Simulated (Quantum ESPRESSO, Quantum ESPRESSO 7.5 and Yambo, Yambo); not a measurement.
**BiTeI (1T monolayer (Janus)): G0W0 with Yambo, start to end**

How does a plane-wave GW calculation on BiTeI (1T monolayer (Janus)) run from the first input to the gap?

Main program and level: Quantum ESPRESSO 7.5 and Yambo 5.3.0; PBE and many-body steps on it, plane waves.

### Step 1. Set-up

The cell holds 3 atoms: 1 Bi, 1 Te and 1 I. Cell: a = 4.427 Å, b = 4.427 Å, c = 16.000 Å, α = 90.0°, β = 90.0°, γ = 120.0°. Vacuum lies along c.

Structure file:

```cif
data_structure
_symmetry_space_group_name_H-M 'P 1'
_symmetry_Int_Tables_number 1
_cell_length_a 4.4267
_cell_length_b 4.4267
_cell_length_c 16.0000
_cell_angle_alpha 90.000
_cell_angle_beta 90.000
_cell_angle_gamma 120.000
_cell_volume 271.52
loop_
_atom_site_label
_atom_site_type_symbol
_atom_site_fract_x
_atom_site_fract_y
_atom_site_fract_z
_atom_site_occupancy
Bi1 Bi 0.00000 0.00000 0.50756 1
Te2 Te 0.33333 0.66667 0.61415 1
I3 I 0.66667 0.33333 0.37829 1
```

The structure was relaxed with PBE. The runs that relaxed it are not among those shown. Spin-orbit coupling is left out unless a step names it.

### Step 2. Ground state

This step: Quantum ESPRESSO 7.5; DFT, PBE, plane waves, norm-conserving pseudopotentials.

The ground-state density comes first.

Input file pw.in:

```
&control
  calculation = 'scf'
  prefix = 'x'
  outdir = 'o'
  pseudo_dir = 'pseudo'
/
&system
  ibrav = 0
  nat = 3
  ntyp = 3
  ecutwfc = 88.0
  nbnd = 41
  force_symmorphic = .true.
/
&electrons
  conv_thr = 1e-10
  electron_maxstep = 80
  mixing_beta = 0.5
/
ATOMIC_SPECIES
  Bi 208.98 Bi.upf
  Te 127.6 Te.upf
  I 126.9 I.upf
CELL_PARAMETERS angstrom
  4.4266797409 0.0000000003 0.0000000000
  -2.2133398707 3.8336171099 0.0000000000
  0.0000000000 0.0000000000 16.0000000000
ATOMIC_POSITIONS crystal
  Bi 0.0000000000 0.0000000000 0.5075591276
  Te 0.3333333333 0.6666666667 0.6141496707
  I 0.6666666667 0.3333333333 0.3782912017
K_POINTS automatic
  9 9 1 0 0 0
```

Launch:

```console
$ OMP_NUM_THREADS=1 mpirun -n 8 pw.x -nk 8 -in pw.in > pw.out
```

Log:

```text
Program PWSCF v.7.5 starts

     This program is part of the open-source Quantum ESPRESSO suite
     for quantum simulation of materials; please cite
         "P. Giannozzi et al., J. Phys.:Condens. Matter 21 395502 (2009);
         "P. Giannozzi et al., J. Phys.:Condens. Matter 29 465901 (2017);
         "P. Giannozzi et al., J. Chem. Phys. 152 154105 (2020);
     in publications or presentations arising from this work. More details at
     Message from routine setup:
     using ibrav=0 with symmetry is DISCOURAGED, use correct ibrav instead

     G-vector sticks info

     bravais-lattice index     =            0
     lattice parameter (alat)  =       8.3652  a.u.
     unit-cell volume          =    1832.3289 (a.u.)^3
     number of atoms/cell      =            3
     number of atomic types    =            3
     number of electrons       =        72.00
     number of Kohn-Sham states=           41
     kinetic-energy cutoff     =      88.0000  Ry
     charge density cutoff     =     352.0000  Ry
     scf convergence threshold =      1.0E-10
     mixing beta               =       0.5000
     number of iterations used =            8  plain     mixing
     Exchange-correlation= PBE
                           (   1   4   3   4   0   0   0)

     celldm(1)=   8.365212  celldm(2)=   0.000000  celldm(3)=   0.000000
     celldm(4)=   0.000000  celldm(5)=   0.000000  celldm(6)=   0.000000

     crystal axes: (cart. coord. in units of alat)
               a(1) = (   1.000000   0.000000   0.000000 )
               a(2) = (  -0.500000   0.866025   0.000000 )
               a(3) = (   0.000000   0.000000   3.614447 )

     reciprocal axes: (cart. coord. in units 2 pi/alat)
               b(1) = (  1.000000  0.577350 -0.000000 )
               b(2) = ( -0.000000  1.154701  0.000000 )
               b(3) = (  0.000000 -0.000000  0.276667 )
     Pseudo is Norm-conserving + core correction, Zval = 23.0
     Generated using ONCVPSP code by D. R. Hamann
     Using radial grid of 1484 points,  7 beta functions with:
     Pseudo is Norm-conserving + core correction, Zval = 24.0
     Generated using ONCVPSP code by D. R. Hamann
     Using radial grid of 1294 points,  8 beta functions with:
     Pseudo is Norm-conserving + core correction, Zval = 25.0
     Generated using ONCVPSP code by D. R. Hamann
     Using radial grid of 1188 points,  8 beta functions with:
     Bi               23.00   208.98000     Bi( 1.00)
     Te               24.00   127.60000     Te( 1.00)
     I                25.00   126.90000     I ( 1.00)

      6 Sym. Ops. (no inversion) found

   Cartesian axes

     site n.     atom                  positions (alat units)
         1        Bi     tau(   1) = (   0.0000000   0.0000000   1.8345456  )
         2        Te     tau(   2) = (  -0.0000000   0.5773503   2.2198115  )
         3        I      tau(   3) = (   0.5000000   0.2886751   1.3673136  )

     number of k points=    12
                       cart. coord. in units 2pi/alat
        k(    1) = (   0.0000000   0.0000000   0.0000000), wk =   0.0246914
        k(    2) = (  -0.0000000   0.1283001   0.0000000), wk =   0.1481481
        k(    3) = (  -0.0000000   0.2566001   0.0000000), wk =   0.1481481
        k(    4) = (  -0.0000000   0.3849002   0.0000000), wk =   0.1481481
        k(    5) = (  -0.0000000   0.5132002   0.0000000), wk =   0.1481481
        k(    6) = (   0.1111111   0.1924501   0.0000000), wk =   0.1481481
        k(    7) = (   0.1111111   0.3207501   0.0000000), wk =   0.2962963
        k(    8) = (   0.1111111   0.4490502   0.0000000), wk =   0.2962963
        k(    9) = (   0.1111111   0.5773503   0.0000000), wk =   0.1481481
        k(   10) = (   0.2222222   0.3849002   0.0000000), wk =   0.1481481
        k(   11) = (   0.2222222   0.5132002   0.0000000), wk =   0.2962963
        k(   12) = (   0.3333333   0.5773503   0.0000000), wk =   0.0493827

     Dense  grid:   203983 G-vectors     FFT dimensions: (  50,  50, 192)

     Initial potential from superposition of free atoms

     starting charge      71.9989, renormalised to      72.0000
     Starting wfcs are   39 randomized atomic wfcs +    2 random wfcs

     per-process dynamical memory:   171.6 Mb

     Self-consistent Calculation

     iteration #  1     ecut=    88.00 Ry     beta= 0.50

     Threshold (ethr) on eigenvalues was too large:
     Diagonalizing with lowered threshold

     total energy              =   -1651.04845063 Ry
     estimated scf accuracy    <       0.08230365 Ry

     iteration #  2     ecut=    88.00 Ry     beta= 0.50

     total energy              =   -1651.06025345 Ry
     estimated scf accuracy    <       0.08425175 Ry

     iteration #  3     ecut=    88.00 Ry     beta= 0.50

     total energy              =   -1651.07310850 Ry
     estimated scf accuracy    <       0.02477520 Ry

     iteration #  4     ecut=    88.00 Ry     beta= 0.50

     total energy              =   -1651.07695906 Ry
     estimated scf accuracy    <       0.00659700 Ry

     iteration #  5     ecut=    88.00 Ry     beta= 0.50

     total energy              =   -1651.07772061 Ry
     estimated scf accuracy    <       0.00015739 Ry

     iteration #  6     ecut=    88.00 Ry     beta= 0.50

     total energy              =   -1651.07773696 Ry
     estimated scf accuracy    <       0.00001087 Ry

     iteration #  7     ecut=    88.00 Ry     beta= 0.50

     total energy              =   -1651.07773883 Ry
     estimated scf accuracy    <       0.00000069 Ry

     iteration #  8     ecut=    88.00 Ry     beta= 0.50

     total energy              =   -1651.07773899 Ry
     estimated scf accuracy    <       0.00000005 Ry

     iteration #  9     ecut=    88.00 Ry     beta= 0.50

     total energy              =   -1651.07773900 Ry
     estimated scf accuracy    <          4.7E-09 Ry

     iteration # 10     ecut=    88.00 Ry     beta= 0.50

     total energy              =   -1651.07773900 Ry
     estimated scf accuracy    <          1.6E-10 Ry

     iteration # 11     ecut=    88.00 Ry     beta= 0.50

     End of self-consistent calculation

          k = 0.0000 0.0000 0.0000 ( 25531 PWs)   bands (ev):

  -174.3246-158.4081-153.1216-121.2885-121.2654-121.2654-108.4371-108.4371
  -108.4129 -91.2014 -91.1998 -91.1998 -43.9466 -43.9409 -43.9409 -43.9218
   -43.9218 -35.6974 -35.6974 -35.6758 -35.6758 -35.6669 -22.4573 -22.4573
   -22.4536 -22.4487 -22.4487 -12.4166 -11.0740  -7.9957  -1.5893  -0.9942
    -0.9942  -0.3834  -0.3678  -0.3678   1.5470   2.2813   2.2813   5.1371
     5.6810

          k =-0.0000 0.1283 0.0000 ( 25621 PWs)   bands (ev):

  -174.3246-158.4082-153.1216-121.2885-121.2654-121.2654-108.4372-108.4372
  -108.4129 -91.2014 -91.1998 -91.1998 -43.9479 -43.9421 -43.9415 -43.9232
   -43.9230 -35.6976 -35.6975 -35.6760 -35.6759 -35.6670 -22.4581 -22.4561
   -22.4528 -22.4494 -22.4487 -12.3347 -11.0271  -8.0853  -1.8657  -1.3621
    -1.2010  -0.8082  -0.3716  -0.0237   1.8963   2.4194   2.4618   5.3400
     5.7125

          k =-0.0000 0.2566 0.0000 ( 25590 PWs)   bands (ev):

  -174.3246-158.4082-153.1216-121.2885-121.2654-121.2654-108.4372-108.4371
  -108.4129 -91.2014 -91.1998 -91.1998 -43.9478 -43.9417 -43.9412 -43.9226
   -43.9223 -35.6975 -35.6971 -35.6759 -35.6759 -35.6669 -22.4604 -22.4533
   -22.4518 -22.4498 -22.4484 -12.1052 -10.8974  -8.3607  -2.5853  -1.8218
    -1.5932  -1.0047  -0.4490  -0.1553   2.1195   2.8227   3.1137   5.5495
     5.8240

          k =-0.0000 0.3849 0.0000 ( 25550 PWs)   bands (ev):

     [... further k-points ...]

     highest occupied, lowest unoccupied level (ev):     0.0126    1.5470

!    total energy              =   -1651.07773900 Ry
     estimated scf accuracy    <          2.3E-11 Ry

     The total energy is the sum of the following terms:
     one-electron contribution =   -3510.53627947 Ry
     hartree contribution      =    1693.89565891 Ry
     xc contribution           =    -223.07879458 Ry
     ewald contribution        =     388.64167614 Ry

     convergence has been achieved in  11 iterations

     XML data file, charge density, pseudopotentials, collected wavefunctions

=------------------------------------------------------------------------------=
   JOB DONE.
=------------------------------------------------------------------------------=
```

It took 64 s on 8 MPI ranks of Arm Neoverse V1, shared host; peak memory 2.1 GiB.

This step gave:

| Quantity | Value |
| --- | --- |
| total energy | -22464.0570 eV |
| gap | 1.534 eV |
| k of the valence top | 0.1111, 0.1111, 0 |
| k of the conduction bottom | 0, 0, 0 |
| least direct gap | 1.915 eV |

The gap is indirect, with the least direct gap 0.38 eV higher.

### Step 3. Bands along the symmetry lines

The cheap functional maps the bands first; the places of the edges decide which points the dearer methods must see.

Input file pw.in:

```
&control
  calculation = 'bands'
  prefix = 'x'
  outdir = 'o'
  pseudo_dir = 'pseudo'
/
&system
  ibrav = 0
  nat = 3
  ntyp = 3
  ecutwfc = 88.0
  nbnd = 42
  force_symmorphic = .true.
/
&electrons
  conv_thr = 1e-9
  electron_maxstep = 80
  diago_full_acc = .true.
  diago_thr_init = 5e-6
/
ATOMIC_SPECIES
  Bi 208.98 Bi.upf
  Te 127.6 Te.upf
  I 126.9 I.upf
CELL_PARAMETERS angstrom
  4.4266797409 0.0000000003 0.0000000000
  -2.2133398707 3.8336171099 0.0000000000
  0.0000000000 0.0000000000 16.0000000000
ATOMIC_POSITIONS crystal
  Bi 0.0000000000 0.0000000000 0.5075591276
  Te 0.3333333333 0.6666666667 0.6141496707
  I 0.6666666667 0.3333333333 0.3782912017
K_POINTS crystal
  25
  0.00000000 0.00000000 0.00000000 1
  0.06250000 0.00000000 0.00000000 1
  0.12500000 0.00000000 0.00000000 1
  0.18750000 0.00000000 0.00000000 1
  0.25000000 0.00000000 0.00000000 1
  0.31250000 0.00000000 0.00000000 1
  0.37500000 0.00000000 0.00000000 1
  0.43750000 0.00000000 0.00000000 1
  0.50000000 0.00000000 0.00000000 1
  0.47916667 0.04166667 0.00000000 1
  0.45833333 0.08333333 0.00000000 1
  0.43750000 0.12500000 0.00000000 1
  0.41666666 0.16666666 0.00000000 1
  0.39583333 0.20833333 0.00000000 1
  0.37500000 0.25000000 0.00000000 1
  0.35416666 0.29166666 0.00000000 1
  0.33333333 0.33333333 0.00000000 1
  0.29166666 0.29166666 0.00000000 1
  0.25000000 0.25000000 0.00000000 1
  0.20833333 0.20833333 0.00000000 1
  0.16666666 0.16666666 0.00000000 1
  0.12500000 0.12500000 0.00000000 1
  0.08333333 0.08333333 0.00000000 1
  0.04166667 0.04166667 0.00000000 1
  0.00000000 0.00000000 0.00000000 1
```

Log:

```text
[banner, memory and clock lines left out]
Program PWSCF v.7.5 starts

     Atomic positions and unit cell read from directory:
     o/x.save/

     Message from routine setup:
     using ibrav=0 with symmetry is DISCOURAGED, use correct ibrav instead

     G-vector sticks info

     bravais-lattice index     =            0
     lattice parameter (alat)  =       8.3652  a.u.
     unit-cell volume          =    1832.3289 (a.u.)^3
     number of atoms/cell      =            3
     number of atomic types    =            3
     number of electrons       =        72.00
     number of Kohn-Sham states=           42
     kinetic-energy cutoff     =      88.0000  Ry
     charge density cutoff     =     352.0000  Ry
     Exchange-correlation= PBE
                           (   1   4   3   4   0   0   0)

     celldm(1)=   8.365212  celldm(2)=   0.000000  celldm(3)=   0.000000
     celldm(4)=   0.000000  celldm(5)=   0.000000  celldm(6)=   0.000000

     crystal axes: (cart. coord. in units of alat)
               a(1) = (   1.000000   0.000000   0.000000 )
               a(2) = (  -0.500000   0.866025   0.000000 )
               a(3) = (   0.000000   0.000000   3.614447 )

     reciprocal axes: (cart. coord. in units 2 pi/alat)
               b(1) = (  1.000000  0.577350 -0.000000 )
               b(2) = ( -0.000000  1.154701  0.000000 )
               b(3) = (  0.000000 -0.000000  0.276667 )
     Pseudo is Norm-conserving + core correction, Zval = 23.0
     Generated using ONCVPSP code by D. R. Hamann
     Using radial grid of 1484 points,  7 beta functions with:
     Pseudo is Norm-conserving + core correction, Zval = 24.0
     Generated using ONCVPSP code by D. R. Hamann
     Using radial grid of 1294 points,  8 beta functions with:
     Pseudo is Norm-conserving + core correction, Zval = 25.0
     Generated using ONCVPSP code by D. R. Hamann
     Using radial grid of 1188 points,  8 beta functions with:
     Bi               23.00   208.98000     Bi( 1.00)
     Te               24.00   127.60000     Te( 1.00)
     I                25.00   126.90000     I ( 1.00)

      6 Sym. Ops. (no inversion) found

   Cartesian axes

     site n.     atom                  positions (alat units)
         1        Bi     tau(   1) = (   0.0000000   0.0000000   1.8345456  )
         2        Te     tau(   2) = (  -0.0000000   0.5773503   2.2198115  )
         3        I      tau(   3) = (   0.5000000   0.2886751   1.3673136  )

     number of k points=    25
                       cart. coord. in units 2pi/alat
        k(    1) = (   0.0000000   0.0000000   0.0000000), wk =   0.0800000
        k(    2) = (   0.0625000   0.0360844   0.0000000), wk =   0.0800000
        k(    3) = (   0.1250000   0.0721688   0.0000000), wk =   0.0800000
[...]
[... 13 further rows ...]
        k(   24) = (   0.0416667   0.0721688   0.0000000), wk =   0.0800000
        k(   25) = (   0.0000000   0.0000000   0.0000000), wk =   0.0800000

     Dense  grid:   203983 G-vectors     FFT dimensions: (  50,  50, 192)

     The potential is recalculated from file :
     o/x.save/charge-density

     Starting wfcs are   39 randomized atomic wfcs +    3 random wfcs

     Band Structure Calculation

     End of band structure calculation

          k = 0.0000 0.0000 0.0000 ( 25531 PWs)   bands (ev):

  -174.3246-158.4081-153.1216-121.2885-121.2654-121.2654-108.4371-108.4371
  -108.4129 -91.2014 -91.1998 -91.1998 -43.9465 -43.9409 -43.9409 -43.9218
   -43.9218 -35.6974 -35.6974 -35.6758 -35.6758 -35.6669 -22.4573 -22.4573
   -22.4536 -22.4487 -22.4487 -12.4166 -11.0740  -7.9957  -1.5893  -0.9941
[...]
5.6809   6.4834

          k = 0.0625 0.0361 0.0000 ( 25581 PWs)   bands (ev):

  -174.3246-158.4081-153.1216-121.2885-121.2654-121.2654-108.4371-108.4371
[...]
5.6936   6.5532

          k = 0.1250 0.0722 0.0000 ( 25613 PWs)   bands (ev):

  -174.3246-158.4081-153.1216-121.2885-121.2654-121.2654-108.4371-108.4371
[...]
5.7173   6.3848

[...]
k = 0.0417 0.0722 0.0000 ( 25599 PWs)   bands (ev):

  -174.3246-158.4081-153.1216-121.2885-121.2654-121.2654-108.4371-108.4371
[...]
5.6975   6.5576

          k = 0.0000 0.0000 0.0000 ( 25531 PWs)   bands (ev):

  -174.3246-158.4081-153.1216-121.2885-121.2654-121.2654-108.4371-108.4371
[...]
-22.4536 -22.4487 -22.4487 -12.4166 -11.0740  -7.9957  -1.5893  -0.9941
    -0.9941  -0.3834  -0.3678  -0.3678   1.5470   2.2813   2.2813   5.1371
     5.6809   6.4834

     XML data file, pseudopotentials, collected wavefunctions
```

Wall time 24 s (8 MPI ranks); peak memory 1.9 GiB; 3.2 min of CPU time.

Numbers from this step:

```
gap                        : 1.524 eV
k of the valence top       : 0.0833, 0.0833, 0
k of the conduction bottom : 0, 0, 0
least direct gap           : 1.889 eV
```

The gap is 1.524 eV, −0.010 eV from the run before at this level.

The electronic bands at the labelled points (eV, zero at the top of the highest filled band):

```csv
point,band 33,band 34,band 35,band 36,band 37,band 38,band 39,band 40
Γ,-1.02,-0.41,-0.39,-0.39,1.52,2.26,2.26,5.11
halfway,-1.71,-1.02,-0.50,-0.29,2.16,2.88,3.21,5.48
M,-2.17,-1.22,-0.72,-0.68,2.33,3.19,3.37,5.02
halfway,-2.39,-1.09,-0.99,-0.46,2.88,3.08,3.44,5.55
K,-2.86,-1.11,-0.96,-0.48,2.94,3.35,3.65,6.78
halfway,-1.69,-1.05,-0.78,-0.11,2.44,2.97,3.20,5.65
Γ,-1.02,-0.41,-0.39,-0.39,1.52,2.26,2.26,5.11
```

[end of part 1 of 3]

[Paths, hosts, dates, memory and timing lines, banners, echoed tables and standing remarks are left out of the program output.]

[Logs are printed without paths, hosts, clocks, repeated set-up lines and the standing remarks that a program may print on its own settings, such as how far it seeks lower states.]

[Runs of the session that timed out or met a known fault of the program may be left out.]

[Hosts, paths, dates, database ids (printed as entryN), source tags and the programs' standing remarks are cut or masked in the printed files.]
